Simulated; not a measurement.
# Dielectric response of SrGeO3 (001), SrO faces films

Aim: the electronic and static ε of perovskite SrGeO3 (001), SrO faces from films of several thicknesses in a field.

Main program and level: unnamed code; plane-wave DFT, PBE, built-in PAW, in the first sound run; inputs show where later runs differ.

## (1) The structure

The cell holds 12 atoms: 3 Sr, 7 O and 2 Ge. Its edges and angles: a = 3.800 Å, b = 3.800 Å, c = 25.600 Å, α = 90.0°, β = 90.0°, γ = 90.0°. It derives from SrGeO3 (perovskite SrGeO3). Vacuum lies along c.

## (2) Relaxing the slab, 12 atoms, units 2

The structure is relaxed first, because levels and dipoles at a surface follow the positions of the outer atoms.

The input, input.yaml:

```yaml
crystal:
  lattice:
    - [3.8, 0.0, 0.0]
    - [0.0, 3.8, 0.0]
    - [0.0, 0.0, 25.6]
  atoms:
    - { symbol: Sr, position: [0.0, 0.0, 0.3515625] }
    - { symbol: O, position: [0.5, 0.5, 0.3515625] }
    - { symbol: Ge, position: [0.5, 0.5, 0.42578125] }
    - { symbol: O, position: [0.0, 0.5, 0.42578125] }
    - { symbol: O, position: [0.5, 0.0, 0.42578125] }
    - { symbol: Sr, position: [0.0, 0.0, 0.5] }
    - { symbol: O, position: [0.5, 0.5, 0.5] }
    - { symbol: Ge, position: [0.5, 0.5, 0.57421875] }
    - { symbol: O, position: [0.0, 0.5, 0.57421875] }
    - { symbol: O, position: [0.5, 0.0, 0.57421875] }
    - { symbol: Sr, position: [0.0, 0.0, 0.6484375] }
    - { symbol: O, position: [0.5, 0.5, 0.6484375] }
kpoints:
  mp_grid: { grid: [10, 10, 1] }
hamiltonian:
  xc: pbe
scf:
  occupations: { method: fermi_dirac, width: 0.03 }
  convergence: { dr2_threshold: 1.0e-09 }
efield:
  axis: 3
  dipole_correction: true
  ramp_position: 0.97
  ramp_width: 0.06
relax:
  f_tol: 0.003
  max_steps: 100
output:
  eigenvalues: true
  write_potential: true
  write_density: true
  volumetric_format: npy
```

Run with:

```sh
$ dft run input.yaml --threads 4 --pin off --max-ram 12288MiB --backend cpu --events-out ev --progress --plain --runs-dir out
```

Numbers of over 12 decimals in the logs are rounded to 6 here.

Output:

```text
Engine: dft, aarch64-unknown-linux-gnu
Pseudopotentials: kind: paw
Pseudopotential: Sr, paw, valence charge 10, recommended cutoff 420 eV (normal), Sr.paw
Pseudopotential: O, paw, valence charge 6, recommended cutoff 420 eV (normal), O.paw
Pseudopotential: Ge, paw, valence charge 14, recommended cutoff 420 eV (normal), Ge.paw
Functional definition: PBE
  parameter kappa = 0.804
  parameter beta = 0.066725
  exchange = pbe_x(kappa = kappa, mu = beta*pi^2/3)
  correlation = pbe_c(beta = beta)
Crystal: 12 atoms, lattice volume = 369.664 Å³
Basis set: ecut = 420 eV, 7229 PW (Γ), exchange–correlation on 54×54×360 points (8 copies of the dense FFT grid, shifted against one another)
Bands: 62, of which v1, the nominal top of the filled ones, is band 50 counted from 1 (49 counted from 0)
Symmetry: 8 space group operations
k-points: 21 of 100
Non-local potential: Sr, projectors of the file, l = 0: 3, l = 1: 2, l = 2: 2
Non-local potential: O, projectors of the file, l = 0: 2, l = 1: 2, l = 2: 1
Non-local potential: Ge, projectors of the file, l = 0: 2, l = 1: 2, l = 2: 3, l = 3: 1
PAW form: soft (Blöchl's): semilocal exchange-correlation on the pseudo side does not see the compensation charge
PAW one-centre angular grid: Sr, 110 points (default); XC on 64 Gauss nodes
PAW one-centre angular grid: O, 110 points (default); XC on 64 Gauss nodes
PAW one-centre angular grid: Ge, 590 points (default); XC on 64 Gauss nodes
Initial density: superposition of atomic densities (neutral atoms: chi_scale 0, normalization atom), corrected by the library's trained network
Initial wavefunctions: pseudopotential atomic-orbital guess
Functional: x = pbe(κ = 0.804, μ = 0.219515), c = pbe(β = 0.066725)
SCF iter   1: F=—  HF=-23203.808024 eV  |F-HF|=—  |Δ(HF+E_count)|=         —  Δρ=1.14e-3  dr2=8.98e-3  ethr=1.77e-3  p=-0.000 e·Å  D=-6.89e-14 V/Å  ΔV_dip=0.00 eV  dr2_dipole=9.09e-9  V_vac-E_F(+/−)=2.31/2.31 eV  ⟨swp⟩=9.9  Hψ=6866  notcnv=0  defer=19
efield: sawtooth ramp at fractional position 0.9700 (set: `efield.ramp_position`, or a place that a band, a saddle search or an elastic batch's reference lends), width 0.0600; the density the first Hamiltonian is built on has a dipole p = -0.000 e·Å; the dipole correction subtracts the counter field D = -6.89e-14 V/Å, which shifts the + side's vacuum level by +0.00 eV against the − side's; the planar-averaged density in the ramp window peaks in size at 7.4e-6 e/Å³
preconditioner: auto → Resta (q_TF=auto, 2.194 Å⁻¹)  ε∞=2.2  [insulator: Δε(μ)=1.442 eV  Ē_g=16.905 eV  σ=0.030 eV  W_gap=1.00  n_scr=60 (ndim 8)  ℏωp=18.7 eV  f_vac=0.587  D(μ)=0.00/eV (n_scr^D=0)  ε∞_Penn≈2.2  vacuum switching on, ρ_ref=2.1e-2 e/Å³]
SCF iter   2: F=—  HF=-23203.813391 eV  |F-HF|=—  |Δ(HF+E_count)|=   5.37e-3  Δρ=7.60e-4  dr2=2.36e-3  ethr=8.98e-6  p=0.000 e·Å  D=2.22e-5 V/Å  ΔV_dip=-0.00 eV  dr2_dipole=9.82e-9  V_vac-E_F(+/−)=2.11/2.11 eV  ⟨swp⟩=3.0  Hψ=3059  notcnv=0  defer=146
SCF iter   3: F=—  HF=-23203.813999 eV  |F-HF|=—  |Δ(HF+E_count)|=   6.07e-4  Δρ=3.44e-4  dr2=4.37e-4  ethr=2.36e-6  p=0.000 e·Å  D=2.51e-6 V/Å  ΔV_dip=-0.00 eV  dr2_dipole=5.29e-11  V_vac-E_F(+/−)=2.08/2.08 eV  ⟨swp⟩=2.0  Hψ=1706  notcnv=0  defer=146
SCF iter   4: F=—  HF=-23203.814442 eV  |F-HF|=—  |Δ(HF+E_count)|=   4.43e-4  Δρ=2.55e-4  dr2=2.37e-4  ethr=4.37e-7  p=-0.000 e·Å  D=-3.92e-6 V/Å  ΔV_dip=0.00 eV  dr2_dipole=3.96e-10  V_vac-E_F(+/−)=2.03/2.03 eV  ⟨swp⟩=2.0  Hψ=2001  notcnv=0  defer=146
SCF iter   5: F=—  HF=-23203.814442 eV  |F-HF|=—  |Δ(HF+E_count)|=   3.43e-7  Δρ=4.93e-5  dr2=1.73e-5  ethr=2.37e-7  p=-0.000 e·Å  D=-2.47e-6 V/Å  ΔV_dip=0.00 eV  dr2_dipole=1.40e-10  V_vac-E_F(+/−)=2.01/2.01 eV  ⟨swp⟩=2.0  Hψ=1746  notcnv=0  defer=146
SCF iter   6: F=—  HF=-23203.814357 eV  |F-HF|=—  |Δ(HF+E_count)|=   8.53e-5  Δρ=2.35e-5  dr2=2.17e-6  ethr=1.73e-8  p=-0.000 e·Å  D=-5.25e-7 V/Å  ΔV_dip=0.00 eV  dr2_dipole=5.60e-12  V_vac-E_F(+/−)=2.00/2.00 eV  ⟨swp⟩=2.0  Hψ=1768  notcnv=0  defer=146
SCF iter   7: F=—  HF=-23203.813901 eV  |F-HF|=—  |Δ(HF+E_count)|=   4.56e-4  Δρ=6.27e-6  dr2=1.20e-7  ethr=2.17e-9  p=-0.000 e·Å  D=-6.99e-8 V/Å  ΔV_dip=0.00 eV  dr2_dipole=2.22e-14  V_vac-E_F(+/−)=2.00/2.00 eV  ⟨swp⟩=2.0  Hψ=1957  notcnv=0  defer=146
SCF iter   8: F=—  HF=-23203.813901 eV  |F-HF|=—  |Δ(HF+E_count)|=   2.13e-7  Δρ=2.64e-6  dr2=2.27e-8  ethr=1.20e-10  p=0.000 e·Å  D=1.41e-7 V/Å  ΔV_dip=-0.00 eV  dr2_dipole=2.52e-13  V_vac-E_F(+/−)=2.00/2.00 eV  ⟨swp⟩=2.0  Hψ=1910  notcnv=0  defer=146
SCF iter   9: F=—  HF=-23203.813901 eV  |F-HF|=—  |Δ(HF+E_count)|=   1.95e-9  Δρ=1.15e-6  dr2=4.14e-9  ethr=2.27e-11  p=0.000 e·Å  D=3.15e-8 V/Å  ΔV_dip=-0.00 eV  dr2_dipole=9.57e-14  V_vac-E_F(+/−)=2.00/2.00 eV  ⟨swp⟩=2.0  Hψ=1922  notcnv=0  defer=146
SCF iter  10: F=-23203.813901 eV  HF=-23203.813901 eV  |F-HF|=7.28e-11  |Δ(HF+E_count)|=  5.60e-10  Δρ=2.80e-7  dr2=1.81e-10  ethr=1.00e-12  p=-0.000 e·Å  D=-3.52e-8 V/Å  ΔV_dip=0.00 eV  dr2_dipole=3.32e-14  V_vac-E_F(+/−)=2.00/2.00 eV  ⟨swp⟩=20.0  Hψ=10940  notcnv=0
SCF 1 converged in 10 iterations: F = -23203.813901 eV  dr2 = 1.81e-10
  greatest PAW one-centre occupation: 0.999 electrons in one spin orbital (limit 2), on the Ge atom at site 7 (counted from 0), in its partial waves of l = 2
relax step   1: F+E_penalty+E_count = -23203.81390112 eV  Δ(F+E_penalty+E_count) = +0.000e0 eV  max|allowed force component| = 1.047e0 eV/Å  Δτ_max = 0.0000 Å  (10 SCF iters, accepted)
Initial density: handed on by an earlier stage of this run
Initial wavefunctions: those handed on with the density
iter 1 solved again at ethr=3.45e-4 eV; its pass at ethr=3.10e-3 eV (dr2=3.45e-1 eV) is discarded
SCF iter   1: F=—  HF=-23203.921907 eV  |F-HF|=—  |Δ(HF+E_count)|=         —  Δρ=6.32e-3  dr2=3.61e-1  ethr=3.45e-4  p=-0.000 e·Å  D=-3.52e-8 V/Å  ΔV_dip=0.00 eV  dr2_dipole=2.91e-13  V_vac-E_F(+/−)=2.03/2.03 eV  ⟨swp⟩=1.5  Hψ=5097  notcnv=0  defer=129
efield: sawtooth ramp at fractional position 0.9700 (set: `efield.ramp_position`, or a place that a band, a saddle search or an elastic batch's reference lends), width 0.0600; the density the first Hamiltonian is built on has a dipole p = -0.000 e·Å; the dipole correction subtracts the counter field D = -3.52e-8 V/Å, which shifts the + side's vacuum level by +0.00 eV against the − side's; the planar-averaged density in the ramp window peaks in size at 1.0e-5 e/Å³
[...]
relax step   3: F+E_penalty+E_count = -23203.99458612 eV  Δ(F+E_penalty+E_count) = -1.353e-1 eV  max|allowed force component| = 4.617e-1 eV/Å  Δτ_max = 0.0935 Å  (11 SCF iters, accepted)
[...]
relax step   4: F+E_penalty+E_count = -23204.01384489 eV  Δ(F+E_penalty+E_count) = -1.926e-2 eV  max|allowed force component| = 6.565e-2 eV/Å  Δτ_max = 0.0371 Å  (12 SCF iters, accepted)
[...]
relax step   5: F+E_penalty+E_count = -23204.01560967 eV  Δ(F+E_penalty+E_count) = -1.765e-3 eV  max|allowed force component| = 4.702e-2 eV/Å  Δτ_max = 0.0137 Å  (10 SCF iters, accepted)
SCF iter   1: F=—  HF=-23204.016319 eV  |F-HF|=—  |Δ(HF+E_count)|=         —  Δρ=2.01e-4  dr2=1.93e-4  ethr=3.08e-6  p=-0.000 e·Å  D=-5.91e-8 V/Å  ΔV_dip=0.00 eV  dr2_dipole=1.21e-13  V_vac-E_F(+/−)=2.77/2.77 eV  ⟨swp⟩=2.6  Hψ=2604  notcnv=0  defer=126
efield: sawtooth ramp at fractional position 0.9700 (set: `efield.ramp_position`, or a place that a band, a saddle search or an elastic batch's reference lends), width 0.0600; the density the first Hamiltonian is built on has a dipole p = -0.000 e·Å; the dipole correction subtracts the counter field D = -5.91e-8 V/Å, which shifts the + side's vacuum level by +0.00 eV against the − side's; the planar-averaged density in the ramp window peaks in size at 7.4e-6 e/Å³
preconditioner: auto → Resta (q_TF=auto, 2.194 Å⁻¹)  ε∞=2.2  [insulator: Δε(μ)=1.654 eV  Ē_g=17.350 eV  σ=0.030 eV  W_gap=1.00  n_scr=60 (ndim 8)  ℏωp=18.7 eV  f_vac=0.585  D(μ)=0.00/eV (n_scr^D=0)  ε∞_Penn≈2.2  vacuum switching on, ρ_ref=2.2e-2 e/Å³]
SCF iter   2: F=—  HF=-23204.016279 eV  |F-HF|=—  |Δ(HF+E_count)|=   3.95e-5  Δρ=1.27e-4  dr2=2.64e-5  ethr=1.93e-7  p=0.000 e·Å  D=1.98e-8 V/Å  ΔV_dip=-0.00 eV  dr2_dipole=9.69e-15  V_vac-E_F(+/−)=2.75/2.75 eV  ⟨swp⟩=2.0  Hψ=1885  notcnv=0  defer=125
SCF iter   3: F=—  HF=-23204.016275 eV  |F-HF|=—  |Δ(HF+E_count)|=   4.63e-6  Δρ=5.31e-5  dr2=7.59e-6  ethr=2.64e-8  p=-0.000 e·Å  D=-9.05e-9 V/Å  ΔV_dip=0.00 eV  dr2_dipole=2.24e-15  V_vac-E_F(+/−)=2.75/2.75 eV  ⟨swp⟩=2.0  Hψ=1884  notcnv=0  defer=125
SCF iter   4: F=—  HF=-23204.015817 eV  |F-HF|=—  |Δ(HF+E_count)|=   4.57e-4  Δρ=2.68e-5  dr2=1.98e-6  ethr=7.59e-9  p=-0.000 e·Å  D=-7.35e-9 V/Å  ΔV_dip=0.00 eV  dr2_dipole=1.30e-14  V_vac-E_F(+/−)=2.74/2.74 eV  ⟨swp⟩=2.0  Hψ=1880  notcnv=0  defer=125
SCF iter   5: F=—  HF=-23204.015817 eV  |F-HF|=—  |Δ(HF+E_count)|=   2.46e-7  Δρ=5.59e-6  dr2=7.28e-8  ethr=1.98e-9  p=-0.000 e·Å  D=-2.69e-8 V/Å  ΔV_dip=0.00 eV  dr2_dipole=1.23e-17  V_vac-E_F(+/−)=2.74/2.74 eV  ⟨swp⟩=2.0  Hψ=1880  notcnv=0  defer=125
SCF iter   6: F=—  HF=-23204.015817 eV  |F-HF|=—  |Δ(HF+E_count)|=   3.52e-8  Δρ=2.66e-6  dr2=2.08e-8  ethr=7.28e-11  p=-0.000 e·Å  D=-2.69e-8 V/Å  ΔV_dip=0.00 eV  dr2_dipole=1.01e-14  V_vac-E_F(+/−)=2.74/2.74 eV  ⟨swp⟩=2.7  Hψ=1944  notcnv=0  defer=125
SCF iter   7: F=—  HF=-23204.015817 eV  |F-HF|=—  |Δ(HF+E_count)|=   5.54e-9  Δρ=9.37e-7  dr2=1.88e-9  ethr=2.08e-11  p=-0.000 e·Å  D=-3.26e-9 V/Å  ΔV_dip=0.00 eV  dr2_dipole=6.97e-17  V_vac-E_F(+/−)=2.74/2.74 eV  ⟨swp⟩=2.0  Hψ=1869  notcnv=0  defer=125
iter 8 did not close the SCF: its close was put off until two iterations running show no level that it waits for move by more than its bar (scf_convergence_deferred on its scf_iter line)
SCF iter   8: F=-23204.015817 eV  HF=-23204.015817 eV  |F-HF|=3.13e-10  |Δ(HF+E_count)|=  3.27e-10  Δρ=3.31e-7  dr2=1.91e-10  ethr=1.00e-12  p=0.000 e·Å  D=3.49e-10 V/Å  ΔV_dip=-0.00 eV  dr2_dipole=3.16e-16  V_vac-E_F(+/−)=2.74/2.74 eV  ⟨swp⟩=17.1  Hψ=9766  notcnv=0
SCF iter   9: F=-23204.015817 eV  HF=-23204.015817 eV  |F-HF|=2.15e-10  |Δ(HF+E_count)|=  2.07e-10  Δρ=9.53e-8  dr2=1.72e-11  ethr=1.00e-12  p=-0.000 e·Å  D=-7.03e-9 V/Å  ΔV_dip=0.00 eV  dr2_dipole=2.97e-16  V_vac-E_F(+/−)=2.74/2.74 eV  ⟨swp⟩=8.0  Hψ=7575  notcnv=0
SCF 6 converged in 9 iterations: F = -23204.015817 eV  dr2 = 1.72e-11
relax step   6: F+E_penalty+E_count = -23204.01581712 eV  Δ(F+E_penalty+E_count) = -2.074e-4 eV  max|allowed force component| = 1.843e-3 eV/Å  Δτ_max = 0.0037 Å  (9 SCF iters, accepted)
WARN: The output density's exchange-correlation potential varies sharply where the density is thin. Do not read a vacuum level from v_tot or v_xc, or from such a field of the output density. On a cell that repeats whose density bears no net charge and no dipole along the vacuum's axis use v_es (v_loc + v_h of the components); under efield.dipole_correction with no amplitude use v_es + v_field, which holds any externa [...]
SCF converged after 9 iterations
Free energy (F): -23204.015817 eV
Harris-Foulkes:  -23204.015817 eV  (|F-HF|=2.15e-10)
Internal energy: -23204.015817 eV  (E = F + TS)
E sigma→0 (E₀):  -23204.015817 eV
Fermi energy:    2.606867 eV
Dipole field:    D = 0.000000 V/Å  (p = 0.000000 e·Å, saw-weighted, corrected)
Work function:   Φ+ = 2.7438 eV   Φ− = 2.7438 eV
Levels:          The Fermi level and band energies are counted from a zero that moves with the ramp; work functions are not
--- Per-component energies (eV) ---
  E_band       = -1105.066209
  E_kinetic    = 2200.858572
  E_local      = -120532.187584  (includes V_loc(G=0)·N_el)
  E_nonlocal   = 1793.167673
  E_hartree    = 58869.513021
  E_xc         = -1193.778969
  E_vxc        = -1283.869942  (∫ρ·V_xc dr)
  E_paw        = -13245.207488  (= ΣΔE_a)
  E_vpaw       = -1022.078899  (= ΣTr[D̂ρ^β])
  E_aug_tail   = 0.018158  (compensation charges beyond the density's cutoff)
  E_efield     = 0.000000  (sawtooth field / dipole correction)
  E_vefield    = 0.000000  (∫n·V_field dr)
  E_ewald      = 48903.600801
  E_smearing   = -0.000000  (= −TS)
  E_closure    = 0.000000  (closes the sum)
  Σ components = -23204.015817   (vs F -23204.015817, Δ=0.00e0)
--- Forces (eV/Å), atoms counted from 1 ---
  atom   1  Sr     0.00000000    -0.00000000     0.00012873
  atom   2  O     -0.00000000    -0.00000000    -0.00170929
  atom   3  Ge     0.00000000     0.00000000     0.00184329
  atom   4  O     -0.00000000     0.00000000    -0.00031611
  atom   5  O      0.00000000     0.00000000    -0.00031611
  atom   6  Sr     0.00000000     0.00000000     0.00000006
  atom   7  O     -0.00000000     0.00000000    -0.00000003
  atom   8  Ge    -0.00000000    -0.00000000    -0.00184321
  atom   9  O      0.00000000    -0.00000000     0.00031610
  atom  10  O     -0.00000000    -0.00000000     0.00031610
  atom  11  Sr    -0.00000000     0.00000000    -0.00012861
  atom  12  O      0.00000000    -0.00000000     0.00170905
  max |Σ_I F_I| component: 1.83e-8 eV/Å
--- Band table (eV; the first three rows and the last of 21) ---
  k-point 0: bands = [... 46 lower, 1.2656, 1.2656, 1.3849, 1.3849, 3.3816, 4.3594, 4.7240, 5.5864, ... 8 higher]
  k-point 1: bands = [... 46 lower, 1.1952, 1.2009, 1.3301, 1.3683, 3.6602, 4.4725, 4.8125, 5.6853, ... 8 higher]
  k-point 2: bands = [... 46 lower, 1.0352, 1.1883, 1.3735, 1.4191, 4.3497, 4.7961, 5.0919, 5.9819, ... 8 higher]
  k-point 20: bands = [... 46 lower, 1.6636, 1.6978, 1.6978, 1.6998, 7.3862, 7.3862, 7.6624, 7.6624, ... 8 higher]
--- Relaxed structure (6 steps of the walk, 6 accepted, 0 SCFs on fresh bases) ---
  F+E_penalty+E_count = -23204.01581712 eV   max|allowed force component| = 1.843e-3 eV/Å
  atoms:
    - { symbol: Sr, position: [2.9013861193990173e-18, 0, 0.353779] }
    - { symbol: O, position: [0.500000, 0.500000, 0.347960] }
    - { symbol: Ge, position: [0.500000, 0.500000, 0.422672] }
    - { symbol: O, position: [-2.3313999960559653e-18, 0.500000, 0.424000] }
    - { symbol: O, position: [0.500000, 0, 0.424000] }
    - { symbol: Sr, position: [0, 0, 0.500000] }
    - { symbol: O, position: [0.500000, 0.500000, 0.500000] }
    - { symbol: Ge, position: [0.500000, 0.500000, 0.577328] }
    - { symbol: O, position: [2.3313998130158233e-18, 0.500000, 0.576000] }
    - { symbol: O, position: [0.500000, 0, 0.576000] }
    - { symbol: Sr, position: [-2.901386497720092e-18, 0, 0.646221] }
    - { symbol: O, position: [0.500000, 0.500000, 0.652040] }
```

It took 2 min on 4 threads of Arm Neoverse V1, shared host; peak memory 0.98 GiB.

The steps of the relaxation:

| step | energy less that of the first step (eV) | largest force component (eV/Å) |
| --- | --- | --- |
| 1 | 0.0000 | 1.0471 |
| 2 | -0.0454 | 1.1905 |
| 3 | -0.1807 | 0.4617 |
| 4 | -0.1999 | 0.0656 |
| 5 | -0.2017 | 0.0470 |
| 6 | -0.2019 | 0.0018 |

The run keeps the 8 symmetry operations that it works with, so distortions that break them were not tested.

The atoms that moved most (Å):

| atom | dx | dy | dz | length |
| --- | --- | --- | --- | --- |
| O12 | 0.000 | 0.000 | 0.092 | 0.092 |
| O2 | 0.000 | 0.000 | -0.092 | 0.092 |
| Ge8 | 0.000 | 0.000 | 0.080 | 0.080 |
| Ge3 | 0.000 | 0.000 | -0.080 | 0.080 |
| Sr11 | 0.000 | 0.000 | -0.057 | 0.057 |
| Sr1 | 0.000 | 0.000 | 0.057 | 0.057 |
| O4 | 0.000 | 0.000 | -0.046 | 0.046 |
| O5 | 0.000 | 0.000 | -0.046 | 0.046 |

The relaxed structure:

```cif
data_structure
_symmetry_space_group_name_H-M 'P 1'
_symmetry_Int_Tables_number 1
_cell_length_a 3.8000
_cell_length_b 3.8000
_cell_length_c 25.6000
_cell_angle_alpha 90.000
_cell_angle_beta 90.000
_cell_angle_gamma 90.000
_cell_volume 369.66
loop_
_atom_site_label
_atom_site_type_symbol
_atom_site_fract_x
_atom_site_fract_y
_atom_site_fract_z
_atom_site_occupancy
Sr1 Sr 0.00000 0.00000 0.35378 1
O2 O 0.50000 0.50000 0.34796 1
Ge3 Ge 0.50000 0.50000 0.42267 1
O4 O 0.00000 0.50000 0.42400 1
O5 O 0.50000 0.00000 0.42400 1
Sr6 Sr 0.00000 0.00000 0.50000 1
O7 O 0.50000 0.50000 0.50000 1
Ge8 Ge 0.50000 0.50000 0.57733 1
O9 O 0.00000 0.50000 0.57600 1
O10 O 0.50000 0.00000 0.57600 1
Sr11 Sr 0.00000 0.00000 0.64622 1
O12 O 0.50000 0.50000 0.65204 1
```

Numbers from this step:

| Quantity | Value |
| --- | --- |
| gap on the k-mesh | 1.649 eV |
| dipole along the normal | 2.05e-8 e·Å |
| ionisation energy, upper face | 3.618 eV |
| electron affinity, upper face | 1.969 eV |

Running mean over 3.8 Å of the planar mean; the ramp of the sawtooth is left out. Electron's electrostatic potential energy less the Fermi level against z:

```csv
z (Å),electron's electrostatic potential energy less the Fermi level (eV)
3.0,2.74
3.5,2.74
4.0,2.74
4.5,2.74
5.0,2.74
5.5,2.72
6.0,2.63
6.5,2.21
7.0,0.440
7.5,-1.95
8.0,-3.03
8.5,-3.87
9.0,-5.69
9.5,-7.26
10.0,-7.65
10.5,-7.72
11.0,-7.74
11.5,-7.63
12.0,-7.42
12.5,-7.08
13.0,-7.03
13.5,-7.37
14.0,-7.60
14.5,-7.73
15.0,-7.73
15.5,-7.67
16.0,-7.40
16.5,-6.09
17.0,-4.17
17.5,-3.15
18.0,-2.28
18.5,-0.0751
19.0,1.99
19.5,2.60
20.0,2.71
20.5,2.73
21.0,2.74
21.5,2.74
22.0,2.74
22.5,2.74
```

The relaxation took 6 steps and lowered the energy by 0.20 eV; the largest force on the free atoms ends at 0.0018 eV/Å.

The gap is 1.65 eV, with the valence edge 3.62 eV and the conduction edge 1.97 eV under the upper vacuum level.

(Part 1 of 4 ends here.)

[Logs are printed without paths, hosts, clocks, repeated set-up lines and the standing remarks that a program may print on its own settings, such as how far it seeks lower states.]

[Hosts, paths, dates, database ids (printed as entryN), source tags and the programs' standing remarks are cut or masked in the printed files.]

[Maps of the electrostatic potential energy from the program leave out the sawtooth potential of an applied field or a dipole correction, so their vacuum need not be flat; planar profiles and work functions include it.]
